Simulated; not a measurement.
# Simulated STM of Co monolayer on Au(100), started antiferromagnetic, part 3 of 3

Aim: Tersoff-Hamann images and vacuum spectra of Co monolayer on Au(100), started antiferromagnetic.

Plane-wave DFT, PBE, built-in PAW (the session's first sound run).

So far, work function, upper face (eV): step 2 (relaxing the slab, PBE) 4.30; step 3 (images and spectra, PBE) 4.58; step 4 (another functional: hamiltonian.xc = "r2scan") 4.28; step 5 (another functional: hamiltonian.xc = "rpbe") 4.41.

In doubt: warnings of the run leave room for a lower electronic state (step 6), so energies may not be the lowest and differences between runs may mislead.

### Step 6. Varying the input

This step: plane-wave DFT, PBE, built-in PAW; Tersoff-Hamann images.

A run with a changed input: it repeats the earlier run that gave the images with kpoints.mp_grid.grid from [14, 14, 1] to [4, 4, 1]; its output block differs too.

Contents of input.yaml:

```yaml
crystal:
  lattice:
    - [4.08, 0.0, 0.0]
    - [0.0, 4.08, 0.0]
    - [0.0, 0.0, 25.07]
  atoms:
    - { symbol: Au, position: [0.0, 0.0, 0.3390506582] }
    - { symbol: Au, position: [0.5, 0.5, 0.3390506582] }
    - { symbol: Au, position: [0.0, 0.5, 0.4204228161] }
    - { symbol: Au, position: [0.5, 0.0, 0.4204228161] }
    - { symbol: Au, position: [0.0, 0.0, 0.5060235265] }
    - { symbol: Au, position: [0.5, 0.5, 0.5060235323] }
    - { symbol: Au, position: [0.0, 0.5, 0.5933004965] }
    - { symbol: Au, position: [0.5, 0.0, 0.5933004965] }
    - { symbol: Co, position: [0.0, 0.0, 0.6613039855], spin: 3.0 }
    - { symbol: Co, position: [0.5, 0.5, 0.6613039325], spin: -3.0 }
magnetization:
  spin_polarized: true
kpoints:
  mp_grid: { grid: [4, 4, 1] }
hamiltonian:
  xc: pbe
scf:
  occupations: { method: fermi_dirac, width: 0.05 }
  convergence: { dr2_threshold: 1.0e-09 }
  n_extra_bands: 22
efield:
  axis: 3
  dipole_correction: true
  ramp_position: 0.97
  ramp_width: 0.06
output:
  band_densities: [{ e_range: [-0.7, 0] }, { e_range: [0, 0.7] }]
  write_potential: true
  write_density: true
  volumetric_format: npy
```

Launch:

```sh
$ dft run input.yaml --threads 8 --pin off --max-ram 12288MiB --backend cpu --events-out ev --progress --plain --runs-dir out
```

Run time: 5.8 min. Hardware: 8 threads of Arm Neoverse V2, shared host; peak memory 3 GiB; 44 min of CPU time.

| quantity | this run | earlier run | difference |
| --- | --- | --- | --- |
| work function, upper face (eV) | 4.365 | 4.584 | -0.22 |
| work function, lower face (eV) | 5.241 | 5.076 | 0.17 |
| dipole along the normal (e·Å) | 0.08058 | 0.04522 | 0.035 |
| decay constant at -0.7 V (Å⁻¹) | 1.212 | 1.176 | 0.035 |
| corrugation at -0.7 V, setpoint from 3.5 Å (Å) | 0.02072 | 0.08977 | -0.069 |
| corrugation at -0.7 V, setpoint from 3.5 Å, polarised tip (Å) | 0.1844 | 0.1211 | 0.063 |
| decay constant at +0.7 V (Å⁻¹) | 0.9922 | 1.051 | -0.058 |
| corrugation at +0.7 V, setpoint from 3.5 Å (Å) | 0.07694 | 0.006730 | 0.070 |

What moves beyond 0.01 in its unit (for the dipole 0.5 % and 5e-5 e·Å, for corrugations under 0.1 Å a tenth of their size): dipole along the normal (+0.0354 e·Å), corrugation at +0.7 V, setpoint from 3.5 Å (+0.0702 Å), work function, upper face (-0.219 eV), work function, lower face (+0.165 eV) and corrugation at -0.7 V, setpoint from 3.5 Å (-0.0691 Å), among others.

The change shows in the results, which are not taken further.

### Step 7. The same run with other settings: hamiltonian.xc = "r2scan"

This step: plane-wave DFT, PBE, built-in PAW; Tersoff-Hamann images, but for the change named below.

Another changed input: it repeats the earlier run that gave the images with hamiltonian.xc from pbe to r2scan; its output block differs too.

input.yaml, as its differences from that of step 6:

```diff
@@ -19,5 +19,5 @@
 kpoints:
-  mp_grid: { grid: [4, 4, 1] }
+  mp_grid: { grid: [14, 14, 1] }
 hamiltonian:
-  xc: pbe
+  xc: r2scan
 scf:
```

It took 7.3 min on 8 threads; peak memory 6.1 GiB.

This step gave:

- energy at zero smearing: -115566.8802 eV
- work function, upper face: 4.283 eV
- work function, lower face: 5.066 eV
- dipole along the normal: 0.07208 e·Å
- decay constant at -0.7 V: 1.244 Å⁻¹
- decay constant at +0.7 V: 1.031 Å⁻¹
- step between the vacuum levels: -0.7835 eV

Tip height over the top atom over a1 and a2. Constant current at the density 3.764e-05 e/Å^3, sample bias -0.7 V.

Values in Å, 12 rows by 16 columns, each cell a mean:
```
3.459 3.465 3.477 3.491 3.504 3.514 3.520 3.524 3.524 3.522 3.517 3.510 3.498 3.485 3.471 3.461
3.474 3.479 3.488 3.497 3.506 3.512 3.516 3.518 3.518 3.517 3.515 3.510 3.502 3.493 3.483 3.476
3.495 3.497 3.501 3.505 3.507 3.508 3.507 3.505 3.505 3.506 3.507 3.508 3.506 3.503 3.499 3.496
3.511 3.511 3.511 3.509 3.505 3.499 3.493 3.488 3.487 3.490 3.496 3.502 3.507 3.510 3.511 3.511
3.521 3.520 3.516 3.510 3.501 3.489 3.477 3.469 3.467 3.472 3.483 3.494 3.505 3.513 3.518 3.521
3.525 3.523 3.518 3.509 3.498 3.483 3.469 3.458 3.456 3.462 3.475 3.490 3.503 3.514 3.521 3.525
3.524 3.522 3.517 3.510 3.498 3.485 3.471 3.461 3.459 3.465 3.477 3.491 3.504 3.514 3.520 3.524
3.518 3.517 3.515 3.510 3.502 3.493 3.483 3.476 3.474 3.479 3.488 3.497 3.506 3.512 3.516 3.518
3.505 3.506 3.507 3.508 3.506 3.503 3.499 3.496 3.495 3.497 3.501 3.505 3.507 3.508 3.507 3.505
3.487 3.490 3.496 3.502 3.507 3.510 3.511 3.511 3.511 3.511 3.511 3.509 3.505 3.499 3.493 3.488
3.467 3.472 3.483 3.494 3.505 3.513 3.518 3.521 3.521 3.520 3.516 3.510 3.501 3.489 3.477 3.469
3.456 3.462 3.475 3.490 3.503 3.514 3.521 3.525 3.525 3.523 3.518 3.509 3.498 3.483 3.469 3.458
```
Columns: a1 from 0 to 0.967; rows upwards: a2 from 0 to 0.967.

Tip height over the top atom over a1 and a2. Constant current at the density 3.764e-05 e/Å^3, sample bias -0.7 V, tip polarisation 0.4 along the up spin.

Values in Å, 12 rows by 16 columns, each cell a mean:
```
3.51 3.51 3.52 3.52 3.52 3.52 3.52 3.52 3.52 3.52 3.52 3.52 3.52 3.52 3.52 3.51
3.52 3.52 3.52 3.52 3.52 3.52 3.51 3.51 3.51 3.51 3.51 3.52 3.52 3.52 3.52 3.52
3.52 3.52 3.52 3.51 3.51 3.50 3.49 3.49 3.48 3.49 3.50 3.50 3.51 3.52 3.52 3.52
3.53 3.52 3.52 3.51 3.49 3.48 3.46 3.45 3.45 3.46 3.47 3.49 3.50 3.51 3.52 3.52
3.53 3.52 3.51 3.50 3.48 3.46 3.43 3.42 3.41 3.42 3.44 3.47 3.49 3.51 3.52 3.52
3.53 3.52 3.51 3.49 3.47 3.44 3.41 3.39 3.39 3.40 3.43 3.46 3.48 3.50 3.52 3.52
3.53 3.52 3.51 3.50 3.47 3.45 3.42 3.40 3.40 3.41 3.43 3.46 3.48 3.50 3.52 3.52
3.53 3.52 3.51 3.50 3.48 3.46 3.44 3.43 3.43 3.44 3.45 3.47 3.49 3.51 3.52 3.52
3.52 3.52 3.52 3.51 3.50 3.49 3.48 3.47 3.47 3.47 3.48 3.49 3.51 3.51 3.52 3.52
3.52 3.52 3.52 3.52 3.51 3.51 3.50 3.50 3.50 3.50 3.50 3.51 3.52 3.52 3.52 3.52
3.51 3.52 3.52 3.52 3.52 3.52 3.52 3.52 3.52 3.52 3.52 3.52 3.52 3.52 3.52 3.52
3.51 3.51 3.52 3.52 3.52 3.53 3.53 3.52 3.52 3.53 3.53 3.52 3.52 3.52 3.52 3.51
```
Columns: a1 from 0 to 0.967; rows upwards: a2 from 0 to 0.967.

The tip height over the top atom is 3.50 Å all over the map of a1 and a2.

Tip height over the top atom over a1 and a2. Constant current at the density 1.003e-04 e/Å^3, sample bias +0.7 V, tip polarisation 0.4 along the up spin.

Values in Å, 12 rows by 16 columns, each cell a mean:
```
3.525 3.524 3.521 3.517 3.513 3.508 3.504 3.502 3.501 3.502 3.505 3.510 3.515 3.519 3.523 3.525
3.522 3.521 3.517 3.513 3.508 3.503 3.499 3.497 3.496 3.498 3.501 3.506 3.511 3.515 3.519 3.522
3.516 3.515 3.511 3.506 3.501 3.496 3.491 3.488 3.488 3.489 3.493 3.498 3.503 3.509 3.513 3.516
3.510 3.509 3.505 3.499 3.493 3.487 3.482 3.479 3.478 3.480 3.484 3.490 3.496 3.502 3.507 3.510
3.505 3.503 3.499 3.493 3.487 3.480 3.474 3.470 3.469 3.472 3.476 3.483 3.490 3.496 3.501 3.504
3.503 3.501 3.497 3.491 3.483 3.476 3.470 3.466 3.465 3.468 3.473 3.479 3.487 3.493 3.499 3.502
3.503 3.501 3.497 3.491 3.484 3.477 3.471 3.467 3.466 3.469 3.474 3.480 3.488 3.494 3.499 3.502
3.507 3.505 3.501 3.495 3.489 3.482 3.477 3.473 3.472 3.474 3.479 3.485 3.492 3.498 3.503 3.506
3.513 3.511 3.508 3.502 3.497 3.491 3.486 3.483 3.482 3.484 3.488 3.493 3.499 3.505 3.510 3.512
3.519 3.517 3.514 3.509 3.504 3.499 3.494 3.492 3.491 3.493 3.496 3.501 3.506 3.512 3.516 3.518
3.524 3.522 3.519 3.515 3.510 3.506 3.502 3.499 3.499 3.500 3.503 3.508 3.513 3.517 3.521 3.523
3.526 3.525 3.522 3.518 3.513 3.509 3.505 3.503 3.502 3.504 3.507 3.511 3.515 3.520 3.524 3.526
```
Columns: a1 from 0 to 0.967; rows upwards: a2 from 0 to 0.967.

| quantity | this run | earlier run | difference |
| --- | --- | --- | --- |
| work function, upper face (eV) | 4.283 | 4.584 | -0.30 |
| work function, lower face (eV) | 5.066 | 5.076 | -0.0095 |
| dipole along the normal (e·Å) | 0.07208 | 0.04522 | 0.027 |
| decay constant at -0.7 V (Å⁻¹) | 1.244 | 1.176 | 0.068 |
| corrugation at -0.7 V, setpoint from 3.5 Å (Å) | 0.07268 | 0.08977 | -0.017 |
| corrugation at -0.7 V, setpoint from 3.5 Å, polarised tip (Å) | 0.1425 | 0.1211 | 0.021 |
| decay constant at +0.7 V (Å⁻¹) | 1.031 | 1.051 | -0.020 |
| corrugation at +0.7 V, setpoint from 3.5 Å (Å) | 0.005352 | 0.006730 | -0.0014 |

What moves beyond 0.01 in its unit (for the dipole 0.5 % and 5e-5 e·Å, for corrugations under 0.1 Å a tenth of their size): dipole along the normal (+0.0269 e·Å), work function, upper face (-0.301 eV), decay constant at -0.7 V (+0.0676 Å⁻¹), corrugation at -0.7 V, setpoint from 3.5 Å, polarised tip (+0.0214 Å) and decay constant at +0.7 V (-0.0197 Å⁻¹), among others.

### Step 8. Outcome

```json
{
 "work function": "4.58 eV",
 "filled states, sample bias -0.2 V, setpoint the mean density at 3.5 Å": "corrugation 0.033 Å, highest over Co",
 "filled states, sample bias -0.7 V, setpoint the mean density at 3.5 Å": "corrugation 0.090 Å, highest over Co",
 "filled states, sample bias -1.5 V, setpoint the mean density at 3.5 Å": "corrugation 0.087 Å, highest over Co",
 "empty states, sample bias +0.2 V, setpoint the mean density at 3.5 Å": "corrugation 0.024 Å, highest over Au",
 "empty states, sample bias +0.7 V, setpoint the mean density at 3.5 Å": "corrugation 0.0067 Å, too flat to name a site",
 "empty states, sample bias +1.5 V, setpoint the mean density at 3.5 Å": "corrugation 0.032 Å, highest over Co"
}
```

**Reading.** The bright spots lie over Co in the filled states and over Au or, by bias and height, over Co in the empty states, with corrugations from 0.0067 to 0.090 Å. Between 3 and 5 Å the density falls as exp(−2κz) with κ from 1.02 to 1.19 Å⁻¹, so the current drops by a factor of 7.8 to 11 per ångström. A spin-polarised tip changes the corrugation; over all biases run the largest change is from 0.033 to 0.12 Å. Atoms of opposite moment, alike to a plain tip, then look different. The Tersoff-Hamann model takes an s-wave tip and leaves out forces between tip and sample. The in-plane cell was held at the value typed in, not relaxed. The program found another magnetic order that lies lower in at least one run, so the order shown is not the ground state. Spin-orbit coupling is left out, which matters for the bands of elements this heavy. The program flags that a lower electronic or magnetic state may exist in some of these runs, so differences between them are in doubt.

[Logs are printed without paths, hosts, clocks, repeated set-up lines and the standing remarks that a program may print on its own settings, such as how far it seeks lower states.]

[Hosts, paths, dates, database ids (printed as entryN), source tags and the programs' standing remarks are cut or masked in the printed files.]
